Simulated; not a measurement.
# Minibands of GaAs/InP superlattices, part 3 of 5

Wanted: band edges and complex bands along the stacking of GaAs/InP. The crystals are GaAs zinc blende(001) and InP zinc blende(001), on a common net of side 4.066 Å (+0.0 % and -3.5 % against typed lattice constants near PBE's). Layer spacings come from each crystal relaxed along the normal on that net, and the joins take bond lengths estimated from both crystals. The stacks are then relaxed. The first steps treat the bulk crystals alone. r2SCAN has lattice constants of its own, so the true strain differs.

r2SCAN DFT, plane waves, PAW files (the session's first sound run).

So far, gap on the k-mesh (eV): step 3 (band edges, strain 0, crystal GaAs zinc blende(001)) 0.724; step 5 (band edges, strain -0.0352, crystal InP zinc blende(001)) 1.07.

## Step 7: Band edges of the superlattice, atomic layers of each crystal 4×8, k-mesh 6×6×2

The band edges of this cell are searched, off the mesh as well. The next step's energy window follows from its gap.

Input file input.yaml:

```yaml
crystal:
  lattice:
    - [4.066, 0.0, 0.0]
    - [0.0, 4.066, 0.0]
    - [0.0, 0.0, 17.698186062]
  atoms:
    - { symbol: As, position: [0.5, 0.0, -0.0034921507] }
    - { symbol: Ga, position: [0.5, 0.5, 0.0745352445] }
    - { symbol: As, position: [0.0, 0.5, 0.1533150204] }
    - { symbol: Ga, position: [0.0, 0.0, 0.2321001838] }
    - { symbol: P, position: [0.5, 0.0, 0.3047242559] }
    - { symbol: In, position: [0.5, 0.5, 0.3910095778] }
    - { symbol: P, position: [0.0, 0.5, 0.4765495669] }
    - { symbol: In, position: [0.0, 0.0, 0.5621159562] }
    - { symbol: P, position: [0.5, 0.0, 0.6477459362] }
    - { symbol: In, position: [0.5, 0.5, 0.7333195234] }
    - { symbol: P, position: [0.0, 0.5, 0.8190379181] }
    - { symbol: In, position: [0.0, 0.0, 0.9045892961] }
kpoints:
  mp_grid: { grid: [6, 6, 2] }
  band_path: { path: [VBM, CBM], npoints: 24 }
scf:
  occupations: { method: fixed }
  max_iter: 120
hamiltonian:
  xc: r2scan
output:
  eigenvalues: true
  write_potential: true
  write_density: true
  volumetric_format: npy
  elf: true
```

Run with:

```console
$ dft run input.yaml --threads 4 --pin off --max-ram 10240MiB --backend cpu --events-out ev --progress --plain --runs-dir out
```

Numbers of over 12 decimals in the logs are rounded to 6 here.

The program printed:

```text
[...]
Crystal: 12 atoms, lattice volume = 292.593 Å³
Basis set: ecut = 500 eV, 7473 PW (Γ), exchange–correlation on 120×120×540 points (64 copies of the dense FFT grid, shifted against one another)
Bands: 77, of which v1, the nominal top of the filled ones, is band 64 counted from 1 (63 counted from 0)
Symmetry: 4 space group operations
[...]
k-points: 32 of 72
[...]
SCF iter   1: F=—  HF=-42798.273478 eV  |F-HF|=—  |Δ(HF+E_count)|=         —  Δρ=7.15e-3  dr2=1.03e-1  dr2_τ=5.39e-2  ethr=1.77e-3  ⟨swp⟩=5.4  Hψ=8934  notcnv=0  defer=309
[...]
SCF iter   8: F=-42798.321141 eV  HF=-42798.321141 eV  |F-HF|=1.73e-8  |Δ(HF+E_count)|=   2.41e-7  Δρ=4.54e-6  dr2=9.14e-8  dr2_τ=4.27e-9  ethr=7.81e-11  ⟨swp⟩=11.6  Hψ=12809  notcnv=0
SCF 1 converged in 8 iterations: F = -42798.321141 eV  dr2 = 9.14e-8
[...]
SCF converged after 8 iterations
Free energy (F): -42798.321141 eV
[...]
Internal energy: -42798.321141 eV  (E = F + TS)
E sigma→0 (E₀):  -42798.321141 eV
Fermi energy:    7.278574 eV
[...]
--- Band table (eV; the first three rows and the last of 32) ---
  k-point 0: bands = [... 60 lower, 6.4593, 7.0138, 7.1920, 7.2786, 8.1618, 8.9708, 9.1639, 9.4636, ... 9 higher]
  k-point 1: bands = [... 60 lower, 6.7557, 6.8184, 6.9952, 7.1522, 8.7858, 9.0495, 9.1891, 9.2473, ... 9 higher]
  k-point 2: bands = [... 60 lower, 6.3459, 6.5024, 6.5597, 7.1981, 9.1421, 9.3695, 9.6384, 9.8056, ... 9 higher]
  k-point 31: bands = [... 60 lower, 4.4370, 4.4659, 4.4815, 4.4923, 9.3444, 9.4102, 9.5183, 9.5614, ... 9 higher]
```

It took 2.9 min on 4 threads of Arm Neoverse V2, shared host; peak memory 2.1 GiB; 11 min of CPU time.

This step gave:

```
gap on the k-mesh : 0.8832 eV
gap on path       : 0.8832 eV, by band count; negative where bands overlap
```

Levels at VBM (eV): -6.48, -5.08, -5.05, -2.77, -2.65, -2.57, -2.49, -2.17, -2.15, -2.06, -2.01, -1.16, -1.06, -0.90, -0.82, -0.26, -0.09, 0.00, 0.88, 1.69, 1.89, 2.19, 2.43, 2.83, 2.94, 3.10, 3.14, 3.26, 3.40, 4.14, 4.17.

ELF in the ca plane at fractional y = 0.000, with atoms of As and Ga and P and In within 0.2 Å of it. It is the smooth field of the valence electrons, not physical close to the nuclei.

Ten even steps from '0' (0.00) to '9' (0.88), each cell a mean:
```
21000012210123200000012100122210000012200123
65200002222357631000012222247642000012222247
76520001224799764100001223699875200001222588
46641000037985587310000136995587410000125775
25762000037840188510000037840178510000026752
25751000037961287410000137961278410000026763
66630000136998776200001124898776300001124787
76410001223588753100012222378763100012222368
43100012211235420000012211234420000012211225
10000012201022100000112100122100000012100122
```
Columns run along c (17.7 Å), rows up along a (4.1 Å). Atoms in or near the plane, at fractional coordinates: As at (0.00, 0.50), Ga at (0.23, 0.00), P at (0.30, 0.50), In at (0.56, 0.00), P at (0.65, 0.50), In at (0.90, 0.00).

Electrostatic potential energy in the ca plane at fractional y = 0.000, with atoms of As and Ga and P and In within 0.2 Å of it. With pseudopotentials it is smooth inside the atoms' cores, unlike the true potential.

Ten even steps from '0' (-38 eV) to '9' (11 eV), each cell a mean:
```
99999998644468999999996200279999999997200269
99999999755679999999998533589999999998533589
68999999988876789999999877876789999999877876
76899999999730169999999999730169999999999867
97799999999600048999999999600038999999999769
96799999999610058999999999710048999999999869
66899999999853479999999988863479999999988866
88999999876788899999998755788899999999755788
99999999744579999999997311379999999997311379
99999998544468999999996100169999999996100169
```
Columns run along c (17.7 Å; values clipped at the 3rd and 97th percentile), rows up along a (4.1 Å). Atoms in or near the plane, at fractional coordinates: As at (0.00, 0.50), Ga at (0.23, 0.00), P at (0.30, 0.50), In at (0.56, 0.00), P at (0.65, 0.50), In at (0.90, 0.00).

Valence density in the ca plane at fractional y = 0.000, with atoms of As and Ga and P and In within 0.2 Å of it. It is the smooth field of the valence electrons, not physical close to the nuclei.

Ten steps, logarithmic in the rise over the least value, from '0' (0 e/Å³) to '9' (35 e/Å³), each cell a mean:
```
00000000268620000000001466410000000001466410
00000000123211000000000233211000000000234211
21000000001122110000000011122110000000011112
63100000001122111000000001122211000000000135
85100000001110121000000001110121000000000148
84100000001121121000000001121121000000000147
42100000001122110000000001122210000000001123
10000000011111100000000122111100000000122111
00000000145311000000001355310000000001355310
00000000279720000000002577510000000001477520
```
Columns run along c (17.7 Å), rows up along a (4.1 Å). Atoms in or near the plane, at fractional coordinates: As at (0.00, 0.50), Ga at (0.23, 0.00), P at (0.30, 0.50), In at (0.56, 0.00), P at (0.65, 0.50), In at (0.90, 0.00).

The searched edges give 0.883 eV, as on the mesh.

## Step 8: Minibands and complex bands along the stacking, atomic layers of each crystal 4×8, k-mesh 6×6×2

This step: r2SCAN DFT, plane waves, PAW files; complex bands by layer matching along the plane's normal.

The whole cell is now the period, so open channels are minibands and Im kz is the decay through the stack.

input.yaml: that of step 7 with these lines changed.

```diff
@@ -20,3 +20,2 @@
   mp_grid: { grid: [6, 6, 2] }
-  band_path: { path: [VBM, CBM], npoints: 24 }
 scf:
@@ -28,5 +27,6 @@
   eigenvalues: true
-  write_potential: true
-  write_density: true
-  volumetric_format: npy
-  elf: true
+  transmission:
+    leads: [[0, 0]]
+    kpoints: [[0.0, 0.0], [0.5, 0.0]]
+    e_range: [-1.5, 2.38]
+    de: 0.06
```

The program printed:

```text
[...]
Crystal: 12 atoms, lattice volume = 292.593 Å³
Basis set: ecut = 500 eV, 7473 PW (Γ), exchange–correlation on 120×120×540 points (64 copies of the dense FFT grid, shifted against one another)
Bands: 77, of which v1, the nominal top of the filled ones, is band 64 counted from 1 (63 counted from 0)
Symmetry: 4 space group operations
[...]
k-points: 32 of 72
[...]
SCF iter   1: F=—  HF=-42798.273478 eV  |F-HF|=—  |Δ(HF+E_count)|=         —  Δρ=7.15e-3  dr2=1.03e-1  dr2_τ=5.39e-2  ethr=1.77e-3  ⟨swp⟩=5.4  Hψ=8934  notcnv=0  defer=309
[...]
SCF iter   8: F=-42798.321141 eV  HF=-42798.321141 eV  |F-HF|=1.73e-8  |Δ(HF+E_count)|=   2.41e-7  Δρ=4.54e-6  dr2=9.14e-8  dr2_τ=4.27e-9  ethr=7.81e-11  ⟨swp⟩=11.6  Hψ=12809  notcnv=0
SCF 1 converged in 8 iterations: F = -42798.321141 eV  dr2 = 9.14e-8
[...]
transmission: 24 of 48 steps passed
transmission: 48 of 48 steps passed
SCF converged after 8 iterations
Free energy (F): -42798.321141 eV
[...]
Internal energy: -42798.321141 eV  (E = F + TS)
E sigma→0 (E₀):  -42798.321141 eV
Fermi energy:    7.278574 eV
[...]
--- Band table (eV; the first three rows and the last of 32) ---
  k-point 0: bands = [... 60 lower, 6.4593, 7.0138, 7.1920, 7.2786, 8.1618, 8.9708, 9.1639, 9.4636, ... 9 higher]
  k-point 1: bands = [... 60 lower, 6.7557, 6.8184, 6.9952, 7.1522, 8.7858, 9.0495, 9.1891, 9.2473, ... 9 higher]
  k-point 2: bands = [... 60 lower, 6.3459, 6.5024, 6.5597, 7.1981, 9.1421, 9.3695, 9.6384, 9.8056, ... 9 higher]
  k-point 31: bands = [... 60 lower, 4.4370, 4.4659, 4.4815, 4.4923, 9.3444, 9.4102, 9.5183, 9.5614, ... 9 higher]
--- Transmission ---
  basis      : 177 plane waves across, 24 finite elements along
  points     : 2, as listed
  energies   : 65 from -1.500000 to 2.340000 eV about the Fermi level, 0.060000 eV apart; the leads are filled to 0.441621 eV, and channels, transmission and decay are at 0.420000 eV
  crystal 0  : P4In4As2Ga2, at the sites [0, 0], period 17.6982 Å: whole cells are its period
    offset         : up to 0.0000 Å between an atom of the period and one for which it stands
    channels       : 0.000000e0 a spin
    conductance    : none, the energies end too early or step too widely for 300 K: set another output.transmission.e_range or a lower de, or, where they end at an eighth of basis.ecutwfc, a higher one
    slowest decay  : 0.0729 /Å at (0.0000, 0.0000)
```

Elapsed: 56 s, on 4 threads; peak memory 1.7 GiB.

Numbers from this step:

| Property | Result |
| --- | --- |
| decay constant at the filling level, zone centre | 0.07293 Å⁻¹ |
| decay constant at the filling level, slowest listed point | 0.0729 Å⁻¹ |

Lower lead, k parallel (0, 0); values up to 1.018 1/Å, a degenerate pair printed once or twice; energies at which all values exceed this have no row. Im kz of the slowest decaying states against energy, zero at the highest filled level on the SCF mesh:

```tsv
energy (eV)	decay 1 (Å⁻¹)	decay 2 (Å⁻¹)	decay 3 (Å⁻¹)	decay 4 (Å⁻¹)
-1.50	0.933	-	-	-
-1.32	0.908	-	-	-
-1.20	0.0129	0.891	-	-
-1.02	0.0198	0.0485	0.864	-
-0.90	0.0424	0.846	-	-
-0.72	0.819	-	-	-
-0.60	0.800	-	-	-
-0.42	0.0257	0.0597	0.772	-
-0.30	0.0193	0.0712	0.752	-
-0.12	0.0490	0.722	-	-
0.00	0.00349	0.0622	0.0950	0.701
0.06	0.0666	0.0863	0.122	0.690
0.18	0.0721	0.142	0.160	0.669
0.36	0.0739	0.189	0.199	0.635
0.48	0.0711	0.211	0.219	0.611
0.66	0.0592	0.237	0.242	0.574
0.78	0.0430	0.250	0.254	0.547
0.96	0.266	0.269	0.504	-
1.14	0.278	0.281	0.457	-
1.26	0.284	0.286	0.421	-
1.44	0.290	0.293	0.358	-
1.56	0.0315	0.294	0.296	0.302
1.74	0.193	0.229	0.296	0.298
1.86	0.0417	0.244	0.297	0.299
2.04	0.126	0.218	0.296	0.298
2.16	0.0679	0.188	0.294	0.296
2.34	0.100	0.118	0.290	0.292
```

Lower lead, k parallel (0, 0). Re kz of states that move upwards against energy, zero at the highest filled level on the SCF mesh:

```tsv
energy (eV)	channel 1 (Å⁻¹)	channel 2 (Å⁻¹)	channel 3 (Å⁻¹)
-1.50	-0.145	-0.143	0.139
-1.38	-0.109	-0.102	0.157
-1.26	-0.0734	-0.0606	-
-1.08	-0.167	-0.0145	-
-0.96	-0.146	-	-
-0.84	-0.128	0.0336	-
-0.72	-0.110	0.0637	0.0715
-0.60	-0.0905	0.109	0.114
-0.42	-0.0577	-	-
-0.30	-0.0262	-	-
-0.18	-0.104	-	-
-0.06	-0.0947	-	-
0.00	-	-	-
0.06	-	-	-
0.24	-	-	-
0.36	-	-	-
0.48	-	-	-
0.60	-	-	-
0.78	-	-	-
0.90	0.0185	-	-
1.02	0.0557	-	-
1.14	0.0808	-	-
1.26	0.104	-	-
1.44	0.142	-	-
1.56	-	-	-
1.68	-	-	-
1.80	-	-	-
1.92	-	-	-
2.10	-0.143	-	-
2.22	-	-	-
2.34	-0.0979	-	-
```

Lower lead, k parallel (0.5, 0); values up to 1.018 1/Å, a degenerate pair printed once or twice; energies at which all values exceed this have no row. Im kz of the slowest decaying states against energy, zero at the highest filled level on the SCF mesh:

```tsv
energy (eV)	decay 1 (Å⁻¹)	decay 2 (Å⁻¹)	decay 3 (Å⁻¹)	decay 4 (Å⁻¹)
-1.5000	0.570	0.575	-	-
-1.2600	0.0212	0.0251	0.320	0.394
-1.0200	0.103	0.104	0.317	0.352
-0.7800	0.137	0.137	0.528	0.534
-0.4800	0.161	0.162	0.608	0.611
-0.2400	0.172	0.172	0.639	0.642
0.0000	0.177	0.177	0.658	0.660
0.2400	0.176	0.177	0.668	0.670
0.4800	0.170	0.171	0.672	0.674
0.7200	0.159	0.160	0.672	0.674
1.0200	0.133	0.134	0.667	0.669
1.2600	0.0965	0.0980	0.660	0.661
1.5000	0.650	0.652	0.776	0.780
1.7400	0.638	0.640	0.739	0.743
1.9800	0.0250	0.0300	0.624	0.625
2.2200	0.607	0.609	0.660	0.665
```

At the listed wavevectors the last open channel is at -0.06 eV and the next at +0.90 eV on the grid. At +0.42 eV, the grid energy nearest the filling level (the middle of the gap on the SCF mesh), the slowest state at the listed wavevectors decays with κ = 0.0729 Å⁻¹, its amplitude falling by e over 14 Å.

## Step 9: Relaxation, stack GaAs 2 / InP 2, atomic layers of each crystal 2×2

This step: r2SCAN DFT, plane waves, PAW files.

System of this step: GaAs (2) / InP (2). The cell holds 4 atoms: 1 As, 1 Ga, 1 P and 1 In. Its edges and angles: a = 4.066 Å, b = 4.066 Å, c = 5.796 Å, α = 90.0°, β = 90.0°, γ = 90.0°. Regions: 0: GaAs, 2 atoms (1 As and 1 Ga); 1: InP, 2 atoms (1 P and 1 In). The structure's axis is c.

The stack is relaxed at a fixed cell, since the spacings at the joins were only estimated. The total length stays as laid.

Input file input.yaml:

```yaml
crystal:
  lattice:
    - [4.066, 0.0, 0.0]
    - [0.0, 4.066, 0.0]
    - [0.0, 0.0, 5.7964030338]
  atoms:
    - { symbol: As, position: [0.5, 0.0, 0.0] }
    - { symbol: Ga, position: [0.5, 0.5, 0.2410686675] }
    - { symbol: P, position: [0.0, 0.5, 0.4416629761] }
    - { symbol: In, position: [0.0, 0.0, 0.7035242449] }
kpoints:
  mp_grid: { grid: [6, 6, 4] }
scf:
  occupations: { method: fixed }
  max_iter: 120
hamiltonian:
  xc: r2scan
output:
  eigenvalues: false
  forces: true
relax:
  f_tol: 0.02
  max_steps: 40
```

The program printed:

```text
[...]
Crystal: 4 atoms, lattice volume = 95.828 Å³
Basis set: ecut = 500 eV, 2461 PW (Γ), exchange–correlation on 120×120×180 points (64 copies of the dense FFT grid, shifted against one another)
Bands: 28, of which v1, the nominal top of the filled ones, is band 23 counted from 1 (22 counted from 0)
Symmetry: 4 space group operations
[...]
k-points: 48 of 144 (time reversal used)
[...]
SCF iter   1: F=—  HF=-15027.335776 eV  |F-HF|=—  |Δ(HF+E_count)|=         —  Δρ=7.68e-3  dr2=3.93e-2  dr2_τ=1.54e-2  ethr=1.77e-3  ⟨swp⟩=5.2  Hψ=5206  notcnv=0  defer=136
[...]
SCF iter   6: F=-15027.349620 eV  HF=-15027.349620 eV  |F-HF|=6.77e-7  |Δ(HF+E_count)|=   3.24e-6  Δρ=4.40e-5  dr2=2.49e-6  dr2_τ=3.84e-8  ethr=2.17e-8  ⟨swp⟩=5.0  Hψ=4921  notcnv=0
SCF 1 converged in 6 iterations: F = -15027.349620 eV  dr2 = 2.49e-6
[...]
relax step   1: F+E_penalty+E_count = -15027.34962032 eV  Δ(F+E_penalty+E_count) = +0.000e0 eV  max|allowed force component| = 9.531e-1 eV/Å  Δτ_max = 0.0000 Å  (6 SCF iters, dr2 threshold 1.00e-5 eV, accepted)
[...]
SCF iter   6: F=-15027.393362 eV  HF=-15027.393362 eV  |F-HF|=2.76e-7  |Δ(HF+E_count)|=   8.48e-6  Δρ=5.73e-5  dr2=3.33e-6  dr2_τ=1.36e-7  ethr=5.95e-8  ⟨swp⟩=4.3  Hψ=4563  notcnv=0
SCF 2 converged in 6 iterations: F = -15027.393362 eV  dr2 = 3.33e-6
relax step   2: F+E_penalty+E_count = -15027.39336189 eV  Δ(F+E_penalty+E_count) = -4.374e-2 eV  max|allowed force component| = 9.347e-1 eV/Å  Δτ_max = 0.1141 Å  (6 SCF iters, dr2 threshold 5.68e-5 eV, accepted)
SCF iter   1: F=—  HF=-15027.373345 eV  |F-HF|=—  |Δ(HF+E_count)|=         —  Δρ=3.68e-3  dr2=8.05e-3  dr2_τ=6.40e-2  ethr=1.43e-4  ⟨swp⟩=5.5  Hψ=3710  notcnv=0  defer=96
[...]
SCF iter   5: F=-15027.433332 eV  HF=-15027.433330 eV  |F-HF|=2.11e-6  |Δ(HF+E_count)|=   1.16e-5  Δρ=6.81e-5  dr2=4.22e-6  dr2_τ=8.08e-8  ethr=6.14e-8  ⟨swp⟩=4.8  Hψ=4850  notcnv=0
SCF 3 converged in 5 iterations: F = -15027.433332 eV  dr2 = 4.22e-6
relax step   3: F+E_penalty+E_count = -15027.43333172 eV  Δ(F+E_penalty+E_count) = -3.997e-2 eV  max|allowed force component| = 1.465e-1 eV/Å  Δτ_max = 0.0500 Å  (5 SCF iters, dr2 threshold 5.46e-5 eV, accepted)
[...]
relax step   4: F+E_penalty+E_count = -15027.43471145 eV  Δ(F+E_penalty+E_count) = -1.380e-3 eV  max|allowed force component| = 6.417e-2 eV/Å  Δτ_max = 0.0128 Å  (4 SCF iters, dr2 threshold 1.34e-6 eV, accepted)
SCF iter   1: F=—  HF=-15027.434697 eV  |F-HF|=—  |Δ(HF+E_count)|=         —  Δρ=3.71e-4  dr2=6.37e-5  dr2_τ=2.00e-4  ethr=1.56e-6  ⟨swp⟩=3.5  Hψ=3150  notcnv=0  defer=96
[...]
SCF iter   5: F=-15027.434977 eV  HF=-15027.434977 eV  |F-HF|=6.36e-9  |Δ(HF+E_count)|=   7.81e-8  Δρ=5.99e-6  dr2=4.24e-8  dr2_τ=9.33e-10  ethr=2.17e-10  ⟨swp⟩=5.0  Hψ=5081  notcnv=0
SCF 5 converged in 5 iterations: F = -15027.434977 eV  dr2 = 4.24e-8
relax step   5: F+E_penalty+E_count = -15027.43497721 eV  Δ(F+E_penalty+E_count) = -2.658e-4 eV  max|allowed force component| = 9.718e-3 eV/Å  Δτ_max = 0.0047 Å  (5 SCF iters, accepted)
[...]
SCF iter   2: F=-15027.434977 eV  HF=-15027.434977 eV  |F-HF|=4.72e-9  |Δ(HF+E_count)|=   1.84e-9  Δρ=3.37e-6  dr2=1.59e-8  dr2_τ=1.68e-10  ethr=9.22e-11  ⟨swp⟩=4.0  Hψ=4163  notcnv=0
SCF 6 converged in 2 iterations: F = -15027.434977 eV  dr2 = 1.59e-8
SCF converged after 2 iterations
Free energy (F): -15027.434977 eV
[...]
Internal energy: -15027.434977 eV  (E = F + TS)
E sigma→0 (E₀):  -15027.434977 eV
Fermi energy:    7.435924 eV
[...]
--- Forces (eV/Å), atoms counted from 1 ---
  atom   1  As     0.00000000     0.00000000     0.00405863
  atom   2  Ga     0.00000000     0.00000000    -0.00243804
  atom   3  P     -0.00000000     0.00000000    -0.00972214
  atom   4  In    -0.00000000     0.00000000     0.00808384
  max |Σ_I F_I| component: 1.77e-5 eV/Å
--- Relaxed structure (5 steps of the walk, 5 accepted, 0 SCFs on fresh bases) ---
  F+E_penalty+E_count = -15027.43497721 eV   max|allowed force component| = 9.718e-3 eV/Å
  atoms:
    - { symbol: As, position: [0.500000, 0.0, -0.00762234] }
    - { symbol: Ga, position: [0.500000, 0.500000, 0.229532] }
    - { symbol: P, position: [2.2363060463732033e-18, 0.500000, 0.451083] }
    - { symbol: In, position: [2.3122846808930747e-18, 0.0, 0.713264] }
[...]
```

The job ended after 24 s (4 threads; peak memory 0.58 GiB; 92 s of CPU time).

The steps of the relaxation:

```tsv
step	energy less that of the first step (eV)	largest force component (eV/Å)
1	0.0000	0.9531
2	-0.0437	0.9347
3	-0.0837	0.1465
4	-0.0851	0.0642
5	-0.0854	0.0097
```

The run keeps the 4 symmetry operations that it works with, so distortions that break them were not tested.

The atoms that moved most (Å):

```tsv
atom	dx	dy	dz	length
Ga2	0.000	0.000	-0.067	0.067
In4	0.000	0.000	0.056	0.056
P3	0.000	0.000	0.055	0.055
As1	0.000	0.000	-0.044	0.044
```

Final coordinates:

```xyz
4
Lattice="4.0660 0.0000 0.0000 0.0000 4.0660 0.0000 0.0000 0.0000 5.7964" Properties=species:S:1:pos:R:3 pbc="T T T"
As    2.0330    0.0000   -0.0442
Ga    2.0330    2.0330    1.3305
P     0.0000    2.0330    2.6147
In    0.0000    0.0000    4.1344
```

Numbers from this step:

* free energy: -15027.4350 eV
* Fermi energy: 7.436 eV

The largest force component on a free atom ends at 0.0097 eV/Å.

(Continued in part 4 of 5.)

[Logs are printed without paths, hosts, clocks, repeated set-up lines and the standing remarks that a program may print on its own settings, such as how far it seeks lower states.]

[Hosts, paths, dates, database ids (printed as entryN), source tags and the programs' standing remarks are cut or masked in the printed files.]
